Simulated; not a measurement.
# Converging the field response of a Li2O (111) film, part 2 of 3

Which settings does the induced dipole of a Li2O (111) film need, and which can be cut?

Plane-wave DFT, PBE, built-in PAW (the session's first sound run).

So far, equivalent conductor thickness p/(ε₀AE) (Å): step 2 (run, setting first choice) 6.68; step 6 (run, box 24.7 Å (run 2)) 8.40; step 7 (single point, box 24.7 Å (run 3)) 7.08; step 8 (single point, box 24.7 Å (run 4)) 6.67; step 9 (run, box 24.7 Å (run 3)) 6.68.

## (10) Run, box 16.7 Å

The cell differs from the one that the last finished run ended in (c 24.668 → 16.668 Å).

File input.yaml:

```yaml
crystal:
  lattice:
    - [3.26683333, 0.0, 0.0]
    - [-1.63341666, 2.82916065, 0.0]
    - [0.0, 0.0, 16.6683956091]
  atoms:
    - { symbol: Li, position: [0.66666667, 0.33333333, 0.2999688823] }
    - { symbol: O, position: [0.33333333, 0.66666667, 0.3399751058] }
    - { symbol: Li, position: [0.0, 0.0, 0.3799813294] }
    - { symbol: Li, position: [0.33333333, 0.66666667, 0.4599937765] }
    - { symbol: O, position: [0.0, 0.0, 0.5] }
    - { symbol: Li, position: [0.66666667, 0.33333333, 0.5400062235] }
    - { symbol: Li, position: [0.0, 0.0, 0.6200186706] }
    - { symbol: O, position: [0.66666667, 0.33333333, 0.6600248942] }
    - { symbol: Li, position: [0.33333333, 0.66666667, 0.7000311177] }
kpoints:
  mp_grid: { grid: [12, 12, 1] }
hamiltonian:
  xc: pbe
scf:
  occupations: { method: fixed }
  convergence: { dr2_threshold: 1.0e-10 }
efield:
  axis: 3
  dipole_correction: true
  ramp_position: 0.97
  ramp_width: 0.06
  amplitude: 0.1
output:
  write_potential: true
  write_density: true
  volumetric_format: npy
```

Command:

```bash
$ dft run input.yaml --threads 2 --pin off --max-ram 3072MiB --backend cpu --events-out ev --progress --plain --runs-dir out
```

Numbers of over 12 decimals in the logs are rounded to 6 here.

What it wrote:

```text
[...]
Crystal: 9 atoms, lattice volume = 154.056 Å³
Basis set: ecut = 420 eV, 3067 PW (Γ)
Bands: 27, of which v1, the nominal top of the filled ones, is band 18 counted from 1 (17 counted from 0)
Symmetry: 6 space group operations
k-points: 19 of 144 (time reversal used)
[...]
k-point 0: bands = [... 14 lower, -0.6385, -0.6385, -0.4632, -0.4632, 1.9674, 2.5311, 4.0389, 5.5948, ... 5 higher]
  k-point 1: bands = [... 14 lower, -0.7447, -0.6877, -0.6095, -0.4994, 2.0890, 2.6413, 4.1731, 5.6896, ... 5 higher]
  k-point 2: bands = [... 14 lower, -1.0113, -0.8225, -0.8133, -0.5997, 2.4449, 2.9708, 4.5573, 5.8883, ... 5 higher]
  k-point 18: bands = [... 14 lower, -1.6899, -1.4704, -1.2910, -1.1341, 6.7123, 6.8528, 7.0109, 7.3427, ... 5 higher]
[key lines of the parts left out:]
SCF converged after 14 iterations
Free energy (F): -2938.962582 eV
Fermi energy:    -0.463179 eV
Dipole field:    D = 0.039942 V/Å  (p = 0.034005 e·Å, saw-weighted, corrected)
```

The job ended after 4.9 s (2 threads of Arm Neoverse V2, shared host; peak memory 0.36 GiB).

The dipole corresponds to a conductor 6.658 Å thick, -0.26 % from the first choice, at 0.63 times its CPU time.

## (11) Single point, box 20.7 Å

The cell differs from the one that the last finished run ended in (c 16.668 → 20.668 Å).

input.yaml, the sections that differ from step 10:

```yaml
crystal:
  lattice:
    - [3.26683333, 0.0, 0.0]
    - [-1.63341666, 2.82916065, 0.0]
    - [0.0, 0.0, 20.6683956091]
  atoms:
    - { symbol: Li, position: [0.66666667, 0.33333333, 0.3386813438] }
    - { symbol: O, position: [0.33333333, 0.66666667, 0.3709450751] }
    - { symbol: Li, position: [0.0, 0.0, 0.4032088063] }
    - { symbol: Li, position: [0.33333333, 0.66666667, 0.4677362688] }
    - { symbol: O, position: [0.0, 0.0, 0.5] }
    - { symbol: Li, position: [0.66666667, 0.33333333, 0.5322637312] }
    - { symbol: Li, position: [0.0, 0.0, 0.5967911937] }
    - { symbol: O, position: [0.66666667, 0.33333333, 0.6290549249] }
    - { symbol: Li, position: [0.33333333, 0.66666667, 0.6613186562] }
# kpoints, hamiltonian, scf, efield, output: as in step 10
```

What it wrote:

```text
[...]
Crystal: 9 atoms, lattice volume = 191.026 Å³
Basis set: ecut = 420 eV, 3813 PW (Γ)
Bands: 27, of which v1, the nominal top of the filled ones, is band 18 counted from 1 (17 counted from 0)
Symmetry: 6 space group operations
k-points: 19 of 144 (time reversal used)
[...]
k-point 0: bands = [... 14 lower, -1.2550, -1.2550, -1.0800, -1.0800, 1.3571, 1.8601, 2.7636, 3.9573, ... 5 higher]
  k-point 1: bands = [... 14 lower, -1.3611, -1.3042, -1.2261, -1.1158, 1.4765, 1.9757, 2.8926, 4.0784, ... 5 higher]
  k-point 2: bands = [... 14 lower, -1.6277, -1.4389, -1.4299, -1.2162, 1.8279, 2.3180, 3.2732, 4.4353, ... 5 higher]
  k-point 18: bands = [... 14 lower, -2.3063, -2.0865, -1.9075, -1.7508, 6.0968, 6.2387, 6.3976, 6.7205, ... 5 higher]
[key lines of the parts left out:]
SCF converged after 14 iterations
Free energy (F): -2938.962781 eV
Fermi energy:    -1.079987 eV
Dipole field:    D = 0.032296 V/Å  (p = 0.034094 e·Å, saw-weighted, corrected)
```

The job ended after 6.2 s (2 threads; peak memory 0.4 GiB; 12 s of CPU time).

The dipole corresponds to a conductor 6.675 Å thick, +0.00 % from the first choice, at 0.81 times its CPU time.

## (12) Single point, box 32.7 Å

The cell differs from the one that the last finished run ended in (c 20.668 → 32.668 Å).

input.yaml, the sections that differ from step 11:

```yaml
crystal:
  lattice:
    - [3.26683333, 0.0, 0.0]
    - [-1.63341666, 2.82916065, 0.0]
    - [0.0, 0.0, 32.6683956091]
  atoms:
    - { symbol: Li, position: [0.66666667, 0.33333333, 0.3979381221] }
    - { symbol: O, position: [0.33333333, 0.66666667, 0.4183504977] }
    - { symbol: Li, position: [0.0, 0.0, 0.4387628732] }
    - { symbol: Li, position: [0.33333333, 0.66666667, 0.4795876244] }
    - { symbol: O, position: [0.0, 0.0, 0.5] }
    - { symbol: Li, position: [0.66666667, 0.33333333, 0.5204123756] }
    - { symbol: Li, position: [0.0, 0.0, 0.5612371268] }
    - { symbol: O, position: [0.66666667, 0.33333333, 0.5816495023] }
    - { symbol: Li, position: [0.33333333, 0.66666667, 0.6020618779] }
# kpoints, hamiltonian, scf, efield, output: as in step 11
```

What it wrote:

```text
[...]
Crystal: 9 atoms, lattice volume = 301.934 Å³
Basis set: ecut = 420 eV, 6049 PW (Γ)
Bands: 27, of which v1, the nominal top of the filled ones, is band 18 counted from 1 (17 counted from 0)
Symmetry: 6 space group operations
k-points: 19 of 144 (time reversal used)
[...]
k-point 0: bands = [... 14 lower, -2.1982, -2.1982, -2.0233, -2.0233, 0.4015, 0.9155, 1.1602, 1.9769, ... 5 higher]
  k-point 1: bands = [... 14 lower, -2.3044, -2.2474, -2.1693, -2.0592, 0.5209, 1.0326, 1.2887, 2.1051, ... 5 higher]
  k-point 2: bands = [... 14 lower, -2.5711, -2.3821, -2.3732, -2.1595, 0.8734, 1.3774, 1.6737, 2.4873, ... 5 higher]
  k-point 18: bands = [... 14 lower, -3.2497, -3.0303, -2.8504, -2.6937, 5.1537, 5.2955, 5.4549, 5.7774, ... 5 higher]
[key lines of the parts left out:]
SCF converged after 13 iterations
Free energy (F): -2938.962755 eV
Fermi energy:    -2.023276 eV
Dipole field:    D = 0.020433 V/Å  (p = 0.034095 e·Å, saw-weighted, corrected)
```

The job ended after 9.4 s (2 threads; peak memory 0.49 GiB).

The dipole corresponds to a conductor 6.675 Å thick, +0.00 % from the first choice, at 1.2 times its CPU time.

## (13) Run, box 24.7 Å (run 4)

input.yaml, the sections that differ from step 12:

```yaml
crystal:
  lattice:
    - [3.26683333, 0.0, 0.0]
    - [-1.63341666, 2.82916065, 0.0]
    - [0.0, 0.0, 24.6683956091]
  atoms:
    - { symbol: Li, position: [0.66666667, 0.33333333, 0.3648392925] }
    - { symbol: O, position: [0.33333333, 0.66666667, 0.391871434] }
    - { symbol: Li, position: [0.0, 0.0, 0.4189035755] }
    - { symbol: Li, position: [0.33333333, 0.66666667, 0.4729678585] }
    - { symbol: O, position: [0.0, 0.0, 0.5] }
    - { symbol: Li, position: [0.66666667, 0.33333333, 0.5270321415] }
    - { symbol: Li, position: [0.0, 0.0, 0.5810964245] }
    - { symbol: O, position: [0.66666667, 0.33333333, 0.608128566] }
    - { symbol: Li, position: [0.33333333, 0.66666667, 0.6351607075] }
efield:
  axis: 3
  dipole_correction: true
  ramp_position: 0.97
  ramp_width: 0.06
  amplitude: 0.005
# kpoints, hamiltonian, scf, output: as in step 12
```

What it wrote:

```text
[...]
Crystal: 9 atoms, lattice volume = 227.995 Å³
Basis set: ecut = 420 eV, 4547 PW (Γ)
Bands: 27, of which v1, the nominal top of the filled ones, is band 18 counted from 1 (17 counted from 0)
Symmetry: 6 space group operations
k-points: 19 of 144 (time reversal used)
[...]
k-point 0: bands = [... 14 lower, -1.6518, -1.6518, -1.5257, -1.5257, 1.1590, 1.2380, 2.2654, 2.8482, ... 5 higher]
  k-point 1: bands = [... 14 lower, -1.7528, -1.7042, -1.6783, -1.5579, 1.2832, 1.3493, 2.3956, 2.9721, ... 5 higher]
  k-point 2: bands = [... 14 lower, -2.0549, -1.8553, -1.8437, -1.6520, 1.6431, 1.6841, 2.7834, 3.3419, ... 5 higher]
  k-point 18: bands = [... 14 lower, -2.7565, -2.5030, -2.2495, -2.2417, 5.7537, 5.7608, 6.0992, 6.1928, ... 5 higher]
[key lines of the parts left out:]
SCF converged after 13 iterations
Free energy (F): -2938.961051 eV
Fermi energy:    -1.525702 eV
Dipole field:    D = 0.001349 V/Å  (p = 0.001699 e·Å, saw-weighted, corrected)
```

The job ended after 7.5 s (2 threads; peak memory 0.43 GiB).

The dipole corresponds to a conductor 6.654 Å thick, -0.32 % from the first choice, at 0.98 times its CPU time.

## (14) Run, box 24.7 Å (run 5)

input.yaml: that of step 13 with these lines changed.

```diff
@@ -27,3 +27,3 @@
   ramp_width: 0.06
-  amplitude: 0.005
+  amplitude: 0.03
 output:
```

What it wrote:

```text
[...]
Crystal: 9 atoms, lattice volume = 227.995 Å³
Basis set: ecut = 420 eV, 4547 PW (Γ)
Bands: 27, of which v1, the nominal top of the filled ones, is band 18 counted from 1 (17 counted from 0)
Symmetry: 6 space group operations
k-points: 19 of 144 (time reversal used)
[...]
k-point 0: bands = [... 14 lower, -1.6540, -1.6540, -1.5227, -1.5227, 1.1133, 1.2819, 2.2319, 2.8752, ... 5 higher]
  k-point 1: bands = [... 14 lower, -1.7560, -1.7060, -1.6741, -1.5554, 1.2340, 1.3967, 2.3618, 2.9993, ... 5 higher]
  k-point 2: bands = [... 14 lower, -2.0539, -1.8545, -1.8448, -1.6502, 1.5864, 1.7391, 2.7485, 3.3699, ... 5 higher]
  k-point 18: bands = [... 14 lower, -2.7473, -2.5031, -2.2692, -2.2219, 5.7355, 5.7780, 6.0803, 6.2111, ... 5 higher]
[key lines of the parts left out:]
SCF converged after 14 iterations
Free energy (F): -2938.961200 eV
Fermi energy:    -1.522689 eV
Dipole field:    D = 0.008115 V/Å  (p = 0.010225 e·Å, saw-weighted, corrected)
```

The job ended after 7.5 s (2 threads; peak memory 0.43 GiB).

The dipole corresponds to a conductor 6.673 Å thick, -0.03 % from the first choice, at 0.98 times its CPU time.

## (15) Single point, box 24.7 Å (run 5)

input.yaml: that of step 14 with these lines changed.

```diff
@@ -27,3 +27,3 @@
   ramp_width: 0.06
-  amplitude: 0.03
+  amplitude: 0.3
 output:
```

What it wrote:

```text
[...]
Crystal: 9 atoms, lattice volume = 227.995 Å³
Basis set: ecut = 420 eV, 4547 PW (Γ)
Bands: 27, of which v1, the nominal top of the filled ones, is band 18 counted from 1 (17 counted from 0)
Symmetry: 6 space group operations
k-points: 19 of 144 (time reversal used)
[...]
k-point 0: bands = [... 14 lower, -1.7267, -1.7267, -1.3714, -1.3714, 0.2834, 1.0552, 1.8798, 2.6823, ... 5 higher]
  k-point 1: bands = [... 14 lower, -1.8282, -1.7744, -1.5139, -1.4144, 0.4060, 1.1789, 1.9975, 2.8079, ... 5 higher]
  k-point 2: bands = [... 14 lower, -1.9873, -1.9039, -1.7828, -1.5295, 0.7714, 1.5476, 2.3414, 3.1793, ... 5 higher]
  k-point 18: bands = [... 14 lower, -2.6864, -2.5054, -2.4531, -2.0142, 5.4815, 5.6457, 5.9174, 6.3016, ... 5 higher]
[key lines of the parts left out:]
SCF converged after 14 iterations
Free energy (F): -2938.976411 eV
Fermi energy:    -1.371376 eV
Dipole field:    D = 0.081444 V/Å  (p = 0.102618 e·Å, saw-weighted, corrected)
```

Wall time 7.8 s (2 threads); peak memory 0.43 GiB.

The dipole corresponds to a conductor 6.697 Å thick, +0.33 % from the first choice, at 1.0 times its CPU time.

## (16) Run, box 24.7 Å (run 6)

input.yaml: that of step 15 with these lines changed.

```diff
@@ -21,3 +21,3 @@
   occupations: { method: fixed }
-  convergence: { dr2_threshold: 1.0e-10 }
+  convergence: { dr2_threshold: 0.0001 }
 efield:
@@ -27,3 +27,3 @@
   ramp_width: 0.06
-  amplitude: 0.3
+  amplitude: 0.1
 output:
```

What it wrote:

```text
[...]
Crystal: 9 atoms, lattice volume = 227.995 Å³
Basis set: ecut = 420 eV, 4547 PW (Γ)
Bands: 27, of which v1, the nominal top of the filled ones, is band 18 counted from 1 (17 counted from 0)
Symmetry: 6 space group operations
k-points: 19 of 144 (time reversal used)
[...]
k-point 0: bands = [... 14 lower, -1.6754, -1.6754, -1.4994, -1.4994, 0.9307, 1.4433, 1.9854, 3.0310, ... 5 higher]
  k-point 1: bands = [... 14 lower, -1.7818, -1.7246, -1.6455, -1.5356, 1.0500, 1.5599, 2.1136, 3.1558, ... 5 higher]
  k-point 2: bands = [... 14 lower, -2.0479, -1.8591, -1.8498, -1.6360, 1.4019, 1.9041, 2.4959, 3.5282, ... 5 higher]
  k-point 18: bands = [... 14 lower, -2.7262, -2.5079, -2.3278, -2.1692, 5.6760, 5.8188, 5.9784, 6.3028, ... 5 higher]
[key lines of the parts left out:]
SCF converged after 9 iterations
Free energy (F): -2938.962749 eV
Fermi energy:    -1.499427 eV
Dipole field:    D = 0.027216 V/Å  (p = 0.034292 e·Å, saw-weighted, corrected)
```

It took 6.8 s on 2 threads; peak memory 0.43 GiB; 13 s of CPU time.

The dipole corresponds to a conductor 6.714 Å thick, +0.58 % from the first choice, at 0.90 times its CPU time.

## (17) Single point, box 24.7 Å (run 6)

input.yaml: that of step 16 with these lines changed.

```diff
@@ -21,3 +21,3 @@
   occupations: { method: fixed }
-  convergence: { dr2_threshold: 0.0001 }
+  convergence: { dr2_threshold: 1.0e-06 }
 efield:
```

What it wrote:

```text
[...]
Crystal: 9 atoms, lattice volume = 227.995 Å³
Basis set: ecut = 420 eV, 4547 PW (Γ)
Bands: 27, of which v1, the nominal top of the filled ones, is band 18 counted from 1 (17 counted from 0)
Symmetry: 6 space group operations
k-points: 19 of 144 (time reversal used)
[...]
k-point 0: bands = [... 14 lower, -1.6695, -1.6695, -1.4948, -1.4948, 0.9322, 1.4431, 1.9844, 3.0297, ... 5 higher]
  k-point 1: bands = [... 14 lower, -1.7757, -1.7188, -1.6410, -1.5308, 1.0515, 1.5597, 2.1126, 3.1545, ... 5 higher]
  k-point 2: bands = [... 14 lower, -2.0424, -1.8535, -1.8448, -1.6310, 1.4034, 1.9038, 2.4949, 3.5270, ... 5 higher]
  k-point 18: bands = [... 14 lower, -2.7211, -2.5013, -2.3217, -2.1656, 5.6818, 5.8235, 5.9819, 6.3042, ... 5 higher]
[key lines of the parts left out:]
SCF converged after 10 iterations
Free energy (F): -2938.962751 eV
Fermi energy:    -1.494802 eV
Dipole field:    D = 0.027064 V/Å  (p = 0.034100 e·Å, saw-weighted, corrected)
```

Elapsed: 6.7 s, on 2 threads; peak memory 0.43 GiB.

The dipole corresponds to a conductor 6.676 Å thick, +0.02 % from the first choice, at 0.88 times its CPU time.

## (18) Run, box 24.7 Å (run 7)

input.yaml: that of step 17 with these lines changed.

```diff
@@ -21,3 +21,3 @@
   occupations: { method: fixed }
-  convergence: { dr2_threshold: 1.0e-06 }
+  convergence: { dr2_threshold: 1.0e-08 }
 efield:
```

What it wrote:

```text
[...]
Crystal: 9 atoms, lattice volume = 227.995 Å³
Basis set: ecut = 420 eV, 4547 PW (Γ)
Bands: 27, of which v1, the nominal top of the filled ones, is band 18 counted from 1 (17 counted from 0)
Symmetry: 6 space group operations
k-points: 19 of 144 (time reversal used)
[...]
k-point 0: bands = [... 14 lower, -1.6713, -1.6713, -1.4963, -1.4963, 0.9321, 1.4432, 1.9851, 3.0304, ... 5 higher]
  k-point 1: bands = [... 14 lower, -1.7776, -1.7206, -1.6424, -1.5323, 1.0513, 1.5598, 2.1133, 3.1552, ... 5 higher]
  k-point 2: bands = [... 14 lower, -2.0442, -1.8553, -1.8464, -1.6326, 1.4033, 1.9039, 2.4955, 3.5277, ... 5 higher]
  k-point 18: bands = [... 14 lower, -2.7227, -2.5033, -2.3236, -2.1668, 5.6804, 5.8224, 5.9814, 6.3040, ... 5 higher]
[key lines of the parts left out:]
SCF converged after 12 iterations
Free energy (F): -2938.962751 eV
Fermi energy:    -1.496283 eV
Dipole field:    D = 0.027070 V/Å  (p = 0.034107 e·Å, saw-weighted, corrected)
```

Elapsed: 6.9 s, on 2 threads; peak memory 0.43 GiB.

The dipole corresponds to a conductor 6.678 Å thick, +0.04 % from the first choice, at 0.90 times its CPU time.

## (19) Single point, box 24.7 Å (run 7)

This step: plane-wave DFT, LDA, built-in PAW.

input.yaml: that of step 18 with these lines changed.

```diff
@@ -18,6 +18,6 @@
 hamiltonian:
-  xc: pbe
+  xc: lda
 scf:
   occupations: { method: fixed }
-  convergence: { dr2_threshold: 1.0e-08 }
+  convergence: { dr2_threshold: 1.0e-10 }
 efield:
```

What it wrote:

```text
[...]
Crystal: 9 atoms, lattice volume = 227.995 Å³
Basis set: ecut = 420 eV, 4547 PW (Γ)
Bands: 27, of which v1, the nominal top of the filled ones, is band 18 counted from 1 (17 counted from 0)
Symmetry: 6 space group operations
k-points: 19 of 144 (time reversal used)
[...]
k-point 0: bands = [... 14 lower, -2.0131, -2.0131, -1.8341, -1.8341, 0.7763, 1.2598, 1.9440, 2.9903, ... 5 higher]
  k-point 1: bands = [... 14 lower, -2.1183, -2.0648, -1.9821, -1.8710, 0.8935, 1.3744, 2.0726, 3.1156, ... 5 higher]
  k-point 2: bands = [... 14 lower, -2.3808, -2.2051, -2.1873, -1.9740, 1.2378, 1.7116, 2.4563, 3.4886, ... 5 higher]
  k-point 18: bands = [... 14 lower, -3.0728, -2.8646, -2.6771, -2.5195, 5.2390, 5.3678, 5.5832, 5.8969, ... 5 higher]
[key lines of the parts left out:]
SCF converged after 14 iterations
Free energy (F): -2884.732677 eV
Fermi energy:    -1.834119 eV
Dipole field:    D = 0.026857 V/Å  (p = 0.033839 e·Å, saw-weighted, corrected)
```

Wall time 7.2 s (2 threads); peak memory 0.42 GiB.

The dipole corresponds to a conductor 6.625 Å thick, -0.75 % from the first choice, at 0.94 times its CPU time.

(Part 2 of 3 ends here.)

[Logs are printed without paths, hosts, clocks, repeated set-up lines and the standing remarks that a program may print on its own settings, such as how far it seeks lower states.]

[Hosts, paths, dates, database ids (printed as entryN), source tags and the programs' standing remarks are cut or masked in the printed files.]

[Maps of the electrostatic potential energy from the program leave out the sawtooth potential of an applied field or a dipole correction, so their vacuum need not be flat; planar profiles and work functions include it.]
